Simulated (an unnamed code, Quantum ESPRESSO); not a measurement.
## Au (Fm-3m): electron–phonon coupling with Quantum ESPRESSO

Aim: mode couplings and λ of Au (Fm-3m) by double-delta sums in Quantum ESPRESSO. The first relaxation steps of the session are not shown, so no cell shown is the starting entry, unless a step says so.

Program: the unnamed code and Quantum ESPRESSO 7.5. Level of theory: DFT PBE, scalar-relativistic, plane waves, PAW, in the first sound run; inputs show where later runs differ. Results are calculated unless marked as measured.

**1. The cell after earlier relaxation steps**

The structure is cubic, space group Fm-3m (No. 225). The conventional cell has a = 4.166 Å, b = 4.166 Å, c = 4.166 Å, α = 90.00°, β = 90.00°, γ = 90.00°. Nearest to Au lie 12 Au at 2.95 Å.

**2. Relaxation**

Lattice constant and positions set the bands and the force constants, so the cell is relaxed first. Earlier relaxation steps are not shown.

The input, input.yaml:

```yaml
crystal:
  lattice:
    - [0.0, 2.0830626658, 2.0830626658]
    - [2.0830626658, 0.0, 2.0830626658]
    - [2.0830626658, 2.0830626658, 0.0]
  atoms:
    - { symbol: Au, position: [0.0, 0.0, 0.0] }
kpoints:
  mp_grid: { grid: [12, 12, 12] }
hamiltonian:
  xc: pbe
scf:
  occupations: { method: gaussian, width: 0.1 }
output:
  forces: true
  stress: true
  eigenvalues: true
relax:
  adjacent_minimum: "off"
  f_tol: 0.005
  max_steps: 80
  cell: { stress_tol: 0.05 }
```

Command:

```bash
$ dft run input.yaml --threads 4 --pin off --max-ram 8192MiB --backend cpu --events-out ev --progress --plain --runs-dir out
```

Numbers of over 12 decimals in the logs are rounded to 6 here.

The program printed:

```text
[the first part of the log is left out]
  E_local      = -1784.510624  (includes V_loc(G=0)·N_el)
  E_nonlocal   = 74.392333
  E_hartree    = 756.152226
  E_xc         = -227.650035
  E_vxc        = -274.742447  (∫ρ·V_xc dr)
  E_paw        = -9706.762371  (= ΣΔE_a)
  E_vpaw       = -361.618087  (= ΣTr[D̂ρ^β])
  E_aug_tail   = 0.001384  (compensation charges beyond the density's cutoff)
  E_ewald      = -2865.048027
  E_smearing   = -0.001899  (= −TS)
  E_closure    = -0.000000  (closes the sum)
  Σ components = -13149.319934   (vs F -13149.319934, Δ=0.00e0)
--- Forces (eV/Å), atoms counted from 1 ---
  atom   1  Au     0.00000000    -0.00000000     0.00000000
  max |Σ_I F_I| component: 4.11e-32 eV/Å
--- Stress (GPa, compression-positive) ---
       -0.012472      -0.000000      -0.000000
       -0.000000      -0.012472      -0.000000
       -0.000000      -0.000000      -0.012472
  P = ⅓ Tr σ = -0.0125 GPa (-0.125 kbar)
--- Band table (eV; the first three rows and the last of 72) ---
  k-point 0: bands = ["-86.0677", "-37.4352", "-37.4352", "-37.4352", "9.8763", "14.7769", "14.7769", "14.7769", "16.1590", "16.1590", "33.7183", "37.4107", "37.4107", "37.4107"]
  k-point 1: bands = ["-86.0671", "-37.4471", "-37.4370", "-37.4370", "10.1064", "14.7087", "14.8515", "14.8515", "16.1282", "16.1282", "33.9475", "36.0059", "37.6559", "37.6559"]
  k-point 2: bands = ["-86.0655", "-37.4795", "-37.4420", "-37.4420", "10.7509", "14.5821", "15.0023", "15.0023", "16.1149", "16.1149", "33.0606", "34.7291", "38.2527", "38.2527"]
  k-point 71: bands = ["-86.0559", "-37.5534", "-37.5534", "-37.5044", "13.6296", "14.3624", "14.3624", "16.0351", "17.5502", "23.6306", "25.3144", "25.3144", "28.2833", "41.2760"]
--- Relaxed structure (3 steps of the walk, 2 accepted, 1 SCFs on fresh bases) ---
  F+E_penalty+E_count = -13149.31993435 eV   max|allowed force component| = 0.000e0 eV/Å   (the final SCF, on the basis selected at the relaxed cell)
  cell:  # Å, volume = 17.9891 Å³
    - [0, 2.079665, 2.079665]
    - [2.079665, 0, 2.079665]
    - [2.079665, 2.079665, 0]
  atoms:
    - { symbol: Au, position: [0.0, 0.0, 0.0] }
```

Wall time 1.6 s (4 threads of Arm Neoverse V2, shared host); peak memory 0.28 GiB.

Relaxation path:

```tsv
step	energy less that of the first step (eV)	largest force component (eV/Å)	pressure (GPa)	volume (Å³)
1	0.0000	0.0000	-0.67	18.08
2	0.0002	0.0000	1.10	17.85
3	-0.0002	0.0000	-0.01	17.99
4	-0.0002	0.0000	-0.01	17.99
```

The log counts 1 steps on a newly chosen plane-wave basis, not all of them marked here; energy and pressure can jump at such steps. Relaxation step 2 was tried and not accepted.

```tsv
conventional cell, symmetrised	before	after	change
a (Å)	4.166	4.159	-0.2 %
b (Å)	4.166	4.159	-0.2 %
c (Å)	4.166	4.159	-0.2 %
volume (Å³/atom)	18.08	17.99	-0.5 %
```

The relaxed structure:

```
Au
1.0
     0.00000    2.07966    2.07966
     2.07966    0.00000    2.07966
     2.07966    2.07966    0.00000
Au
1
Direct
  0.00000 0.00000 0.00000
```

Numbers from this step:

```
pressure          : -0.01247 GPa
volume per atom   : 17.99 Å³
metallic on mesh  : yes
gap on the k-mesh : 0 eV
```

The largest force is now zero by symmetry and the largest stress component 0.012 GPa.

**3. Ground state with pw.x**

ph.x needs a tightly converged ground state on the same k mesh; the cell is that of the step before.

This step: DFT PBE, scalar-relativistic, plane waves, GBRV ultrasoft pseudopotentials (Quantum ESPRESSO 7.5).

The input, pw.in:

```
&control
   calculation = 'scf'
   prefix = 'x'
   outdir = './tmp'
   pseudo_dir = './pseudo'
   tprnfor = .true.
   tstress = .true.
/
&system
   ibrav = 0
   nat = 1
   ntyp = 1
   ecutwfc = 45.0
   ecutrho = 360.0
   occupations = 'smearing'
   smearing = 'fd'
   degauss = 0.00734986
   nbnd = 13
/
&electrons
   conv_thr = 1.0d-11
   mixing_beta = 0.5
/
ATOMIC_SPECIES
 Au    196.9666  Au.upf
CELL_PARAMETERS angstrom
     0.000000000    2.079664983    2.079664983
     2.079664983    0.000000000    2.079664983
     2.079664983    2.079664983    0.000000000
ATOMIC_POSITIONS crystal
 Au     0.000000000   0.000000000   0.000000000
K_POINTS automatic
 12 12 12 0 0 0
```

Command:

```bash
$ OMP_NUM_THREADS=1 mpirun -n 4 pw.x -nk 4 -in pw.in > pw.x.log
```

The program printed:

```text
Program PWSCF v.7.5

     This program is part of the open-source Quantum ESPRESSO suite
     for quantum simulation of materials; please cite
         "P. Giannozzi et al., J. Phys.:Condens. Matter 21 395502 (2009);
         "P. Giannozzi et al., J. Phys.:Condens. Matter 29 465901 (2017);
         "P. Giannozzi et al., J. Chem. Phys. 152 154105 (2020);
     in publications or presentations arising from this work. More details at

     Message from routine setup:
     using ibrav=0 with symmetry is DISCOURAGED, use correct ibrav instead

     G-vector sticks info
     --------------------
     sticks:   dense  smooth     PW     G-vecs:    dense   smooth      PW
     Sum         769     379    121                14067     4957     941

     Using Slab Decomposition

     bravais-lattice index     =            0
     lattice parameter (alat)  =       5.5579  a.u.
     unit-cell volume          =     121.3967 (a.u.)^3
     number of atoms/cell      =            1
     number of atomic types    =            1
     number of electrons       =        11.00
     number of Kohn-Sham states=           13
     kinetic-energy cutoff     =      45.0000  Ry
     charge density cutoff     =     360.0000  Ry
     scf convergence threshold =      1.0E-11
     mixing beta               =       0.5000
     number of iterations used =            8  plain     mixing
     Exchange-correlation= SLA  PW   PBE  PBE
                           (   1   4   3   4   0   0   0)

     celldm(1)=   5.557855  celldm(2)=   0.000000  celldm(3)=   0.000000
     celldm(4)=   0.000000  celldm(5)=   0.000000  celldm(6)=   0.000000

     crystal axes: (cart. coord. in units of alat)
               a(1) = (   0.000000   0.707107   0.707107 )
               a(2) = (   0.707107   0.000000   0.707107 )
               a(3) = (   0.707107   0.707107   0.000000 )

     reciprocal axes: (cart. coord. in units 2 pi/alat)
               b(1) = ( -0.707107  0.707107  0.707107 )
               b(2) = (  0.707107 -0.707107  0.707107 )
               b(3) = (  0.707107  0.707107 -0.707107 )

     PseudoPot. # 1 for Au read from file:
     ./pseudo/Au.upf
     Pseudo is Ultrasoft + core correction, Zval = 11.0
     Using radial grid of  985 points,  7 beta functions with:
                l(1) =   0
                l(2) =   0
                l(3) =   1
                l(4) =   1
                l(5) =   2
                l(6) =   2
                l(7) =   3
     Q(r) pseudized with  6 coefficients,  rinner =    1.900   1.900   1.900
                                                       1.900   1.900   1.900
                                                       1.900

     atomic species   valence    mass     pseudopotential
     Au               11.00   196.96660     Au( 1.00)

     48 Sym. Ops., with inversion, found

   Cartesian axes

     site n.     atom                  positions (alat units)
         1        Au     tau(   1) = (   0.0000000   0.0000000   0.0000000  )

     number of k points=    72  Fermi-Dirac smearing, width (Ry)=  0.0073
                       cart. coord. in units 2pi/alat
        k(    1) = (   0.0000000   0.0000000   0.0000000), wk =   0.0011574
        k(    2) = (   0.0589256   0.0589256  -0.0589256), wk =   0.0092593
        k(    3) = (   0.1178511   0.1178511  -0.1178511), wk =   0.0092593
        k(    4) = (   0.1767767   0.1767767  -0.1767767), wk =   0.0092593
        k(    5) = (   0.2357023   0.2357023  -0.2357023), wk =   0.0092593
        k(    6) = (   0.2946278   0.2946278  -0.2946278), wk =   0.0092593
        k(    7) = (  -0.3535534  -0.3535534   0.3535534), wk =   0.0046296
        k(    8) = (   0.1178511   0.0000000  -0.0000000), wk =   0.0069444
        k(    9) = (   0.1767767   0.0589256  -0.0589256), wk =   0.0277778
        k(   10) = (   0.2357023   0.1178511  -0.1178511), wk =   0.0277778
        k(   11) = (   0.2946278   0.1767767  -0.1767767), wk =   0.0277778
        k(   12) = (   0.3535534   0.2357023  -0.2357023), wk =   0.0277778
        k(   13) = (  -0.2946278  -0.4124790   0.4124790), wk =   0.0277778
        k(   14) = (  -0.2357023  -0.3535534   0.3535534), wk =   0.0277778
        k(   15) = (  -0.1767767  -0.2946278   0.2946278), wk =   0.0277778
        k(   16) = (  -0.1178511  -0.2357023   0.2357023), wk =   0.0277778
[...]
k(   65) = (  -0.2357023  -0.4714045   0.7071068), wk =   0.0277778
        k(   66) = (  -0.1767767  -0.4124790   0.6481812), wk =   0.0555556
        k(   67) = (  -0.1178511  -0.3535534   0.5892557), wk =   0.0277778
        k(   68) = (  -0.1178511  -0.4714045   0.7071068), wk =   0.0277778
        k(   69) = (  -0.0589256  -0.4124790   0.6481812), wk =   0.0555556
        k(   70) = (   0.0000000  -0.3535534   0.5892557), wk =   0.0277778
        k(   71) = (  -0.7071068   0.2357023   0.0000000), wk =   0.0138889
        k(   72) = (  -0.7071068   0.3535534   0.0000000), wk =   0.0069444

     Dense  grid:    14067 G-vectors     FFT dimensions: (  36,  36,  36)

     Smooth grid:     4957 G-vectors     FFT dimensions: (  24,  24,  24)

     Initial potential from superposition of free atoms

     starting charge      10.9999, renormalised to      11.0000
     Starting wfcs are    9 randomized atomic wfcs +    4 random wfcs

     Self-consistent Calculation

     iteration #  1     ecut=    45.00 Ry     beta= 0.50
     Davidson diagonalization with overlap
     ethr =  1.00E-02,  avg # of iterations =  7.7

     Threshold (ethr) on eigenvalues was too large:
     Diagonalizing with lowered threshold

     Davidson diagonalization with overlap
     ethr =  5.87E-04,  avg # of iterations =  2.3

     total energy              =    -114.97104959 Ry
     estimated scf accuracy    <       0.06418277 Ry

     iteration #  2     ecut=    45.00 Ry     beta= 0.50
     Davidson diagonalization with overlap
     ethr =  5.83E-04,  avg # of iterations =  3.6

     total energy              =    -114.98719791 Ry
     estimated scf accuracy    <       0.00519586 Ry

     iteration #  3     ecut=    45.00 Ry     beta= 0.50
     Davidson diagonalization with overlap
     ethr =  4.72E-05,  avg # of iterations =  5.2

     total energy              =    -114.98820594 Ry
     estimated scf accuracy    <       0.00033969 Ry

     iteration #  4     ecut=    45.00 Ry     beta= 0.50
     Davidson diagonalization with overlap
     ethr =  3.09E-06,  avg # of iterations =  5.8

     total energy              =    -114.98821788 Ry
     estimated scf accuracy    <       0.00000930 Ry

[...]
7.5813  10.0251  10.0251  12.3195  12.3195  12.4027  18.9556  28.7278
    31.5939  31.5939  35.0916  35.1280  35.1280

          k =-0.3536-0.3536 0.3536 (   610 PWs)   bands (ev):

     7.5903   9.9764   9.9764  12.4722  12.4722  13.7113  17.2165  28.5040
    31.1715  31.1715  35.0922  35.1237  35.1237

          k = 0.1179 0.0000-0.0000 (   613 PWs)   bands (ev):

     5.4371   9.8603  10.1421  10.1421  11.2232  11.4449  29.4265  31.8625
    32.4435  32.4435  35.0659  35.1010  35.1010

          k = 0.1768 0.0589-0.0589 (   610 PWs)   bands (ev):

     5.9471   9.7015  10.2993  10.3068  11.0974  11.5093  29.3457  30.1907
    32.1563  33.2243  35.0239  35.1076  35.1097

          k = 0.2357 0.1179-0.1179 (   613 PWs)   bands (ev):

     6.7616   9.6256  10.3205  10.4036  11.2659  11.6910  26.4452  30.2589
    31.8178  34.0279  34.8074  35.1186  35.1273

          k = 0.2946 0.1768-0.1768 (   613 PWs)   bands (ev):

     7.4841   9.9936  10.1526  10.3349  11.8753  12.0427  23.1691  29.7122
    31.2182  32.8963  35.0619  35.1238  35.1241

          k = 0.3536 0.2357-0.2357 (   608 PWs)   bands (ev):

     7.7318   9.9574  10.2031  10.9798  12.3750  12.9035  19.9980  29.0261
    30.6628  31.4532  35.0887  35.1185  35.1216

          k =-0.2946-0.4125 0.4125 (   616 PWs)   bands (ev):

     7.7552   9.8769  10.1120  11.6829  12.4822  14.3868  17.4834  28.6335
    30.4018  30.6345  35.0888  35.1136  35.1177

          k =-0.2357-0.3536 0.3536 (   615 PWs)   bands (ev):

     7.7591   9.9100  10.1106  11.6505  12.2811  13.9528  18.1911  28.6216
    30.0770  31.3965  35.0897  35.1126  35.1230

          k =-0.1768-0.2946 0.2946 (   614 PWs)   bands (ev):

     7.7029  10.0294  10.2050  10.7745  11.8462  12.7907  21.0441  28.9521
    30.5297  32.9326  35.0844  35.1135  35.1505

          k =-0.1179-0.2357 0.2357 (   618 PWs)   bands (ev):

     7.2971   9.8350  10.2511  10.3481  11.3609  12.1163  24.2667  29.4513
    31.5757  34.7182  34.8779  35.1187  35.2216

          k =-0.0589-0.1768 0.1768 (   610 PWs)   bands (ev):

[...]
k =-0.0000-0.1179 0.1179 (   610 PWs)   bands (ev):

[...]
k = 0.2357 0.0000-0.0000 (   597 PWs)   bands (ev):

[...]
k = 0.2946 0.0589-0.0589 (   614 PWs)   bands (ev):

[...]
k = 0.3536 0.1179-0.1179 (   617 PWs)   bands (ev):

[...]
k = 0.4125 0.1768-0.1768 (   619 PWs)   bands (ev):

[...]
k =-0.2357-0.4714 0.4714 (   624 PWs)   bands (ev):

[...]
k =-0.1768-0.4125 0.4125 (   616 PWs)   bands (ev):

[...]
k =-0.1179-0.3536 0.3536 (   614 PWs)   bands (ev):

[...]
k =-0.0589-0.2946 0.2946 (   616 PWs)   bands (ev):

[...]
k = 0.0000-0.2357 0.2357 (   616 PWs)   bands (ev):

[...]
k = 0.3536 0.0000 0.0000 (   632 PWs)   bands (ev):

[...]
k = 0.4125 0.0589-0.0589 (   618 PWs)   bands (ev):

[...]
k = 0.4714 0.1179-0.1179 (   617 PWs)   bands (ev):

[...]
k =-0.1768-0.5303 0.5303 (   620 PWs)   bands (ev):

[...]
k =-0.1179-0.4714 0.4714 (   628 PWs)   bands (ev):

[...]
k =-0.0589-0.4125 0.4125 (   622 PWs)   bands (ev):

[...]
k = 0.0000-0.3536 0.3536 (   616 PWs)   bands (ev):

[...]
k = 0.4714 0.0000-0.0000 (   624 PWs)   bands (ev):

[...]
k = 0.5303 0.0589-0.0589 (   626 PWs)   bands (ev):

[...]
k =-0.1179-0.5893 0.5893 (   623 PWs)   bands (ev):

[...]
k =-0.0589-0.5303 0.5303 (   624 PWs)   bands (ev):

[...]
k = 0.5893 0.0000-0.0000 (   620 PWs)   bands (ev):

[...]
k = 0.0000-0.5893 0.5893 (   624 PWs)   bands (ev):

[...]
k =-0.7071 0.0000 0.0000 (   636 PWs)   bands (ev):

[...]
k = 0.2357 0.1179 0.0000 (   612 PWs)   bands (ev):

[...]
k = 0.2946 0.1768-0.0589 (   613 PWs)   bands (ev):

[...]
k = 0.3536 0.2357-0.1179 (   619 PWs)   bands (ev):

[...]
k = 0.3536 0.1179 0.0000 (   615 PWs)   bands (ev):

[...]
k = 0.4125 0.1768-0.0589 (   620 PWs)   bands (ev):

[...]
k = 0.0000-0.2357 0.3536 (   621 PWs)   bands (ev):

[...]
k = 0.4714 0.1179-0.0000 (   614 PWs)   bands (ev):

[...]
k =-0.1179-0.5893 0.7071 (   625 PWs)   bands (ev):

[...]
k =-0.0589-0.5303 0.6482 (   627 PWs)   bands (ev):

[...]
k =-0.0000-0.4714 0.5893 (   616 PWs)   bands (ev):

[...]
k =-0.7071 0.1179-0.0000 (   626 PWs)   bands (ev):

[...]
k =-0.2357-0.4714 0.7071 (   624 PWs)   bands (ev):

     8.8400   9.0536   9.7369  11.5407  11.8426  14.2768  22.6814  24.3540
    27.4784  34.1382  34.6540  35.0995  35.1255

          k =-0.1768-0.4125 0.6482 (   629 PWs)   bands (ev):

     8.9566   9.2597   9.7249  11.3289  12.2471  15.8760  20.4735  23.7365
    26.3258  33.6782  35.0842  35.0915  35.1309

          k =-0.1179-0.3536 0.5893 (   628 PWs)   bands (ev):

     9.0374   9.1348   9.9671  11.1634  12.3949  17.5353  18.4496  23.8672
    25.7405  33.4402  35.0895  35.0907  35.1256

          k =-0.1179-0.4714 0.7071 (   625 PWs)   bands (ev):

     8.6597   8.8591  10.3048  11.7243  12.4870  16.2675  21.0580  22.9577
    24.7201  34.6976  34.8658  35.0897  35.1217

          k =-0.0589-0.4125 0.6482 (   623 PWs)   bands (ev):

     8.8076   9.1798  10.0355  11.3868  12.6277  18.0421  19.7250  21.9681
    24.3617  34.6557  35.0893  35.0923  35.1712

          k = 0.0000-0.3536 0.5893 (   627 PWs)   bands (ev):

     8.9987   9.4528   9.6103  11.2975  12.4819  17.3640  21.0131  21.1020
    25.1347  34.5741  35.0905  35.0906  35.1920

          k =-0.7071 0.2357 0.0000 (   618 PWs)   bands (ev):

     8.5285   8.7876  10.6883  11.6385  12.7664  18.5207  19.0682  22.4128
    23.6380  34.9225  34.9461  35.0940  35.1244

          k =-0.7071 0.3536 0.0000 (   616 PWs)   bands (ev):

     8.8641   9.5960   9.5960  11.2582  12.7668  18.8677  20.5511  20.5511
    23.5072  35.0595  35.0941  35.0941  36.8041

     the Fermi energy is    14.3768 ev

!    total energy              =    -114.98822064 Ry
     estimated scf accuracy    <          2.2E-12 Ry
     smearing contrib. (-TS)   =      -0.00099987 Ry
     internal energy E=F+TS    =    -114.98722076 Ry

     The total energy is F=E-TS. E is the sum of the following terms:
     one-electron contribution =       8.87525148 Ry
     hartree contribution      =       8.95441617 Ry
     xc contribution           =     -62.23562896 Ry
     ewald contribution        =     -70.58125946 Ry

     convergence has been achieved in   9 iterations

     Forces acting on atoms (cartesian axes, Ry/au):

     atom    1 type  1   force =     0.00000000    0.00000000    0.00000000

     Total force =     0.000000     Total SCF correction =     0.000000

     Computing stress (Cartesian axis) and pressure

          total   stress  (Ry/bohr**3)                   (kbar)     P=       -4.22
  -0.00002868   0.00000000   0.00000000           -4.22        0.00        0.00
   0.00000000  -0.00002868   0.00000000            0.00       -4.22        0.00
   0.00000000   0.00000000  -0.00002868            0.00        0.00       -4.22

     Writing all to output data dir ./tmp/x.save/ :
     XML data file, charge density, pseudopotentials, collected wavefunctions

   JOB DONE.
```

This step gave:

| Item | Value |
| --- | --- |
| pressure | -0.422 GPa |

With these potentials, mesh and smearing the cell is at -0.42 GPa.

(Continued in part 2 of 4.)

[Logs are printed without paths, hosts, clocks, repeated set-up lines and the standing remarks that a program may print on its own settings, such as how far it seeks lower states.]

[Hosts, paths, dates, database ids (printed as entryN), source tags and the programs' standing remarks are cut or masked in the printed files.]
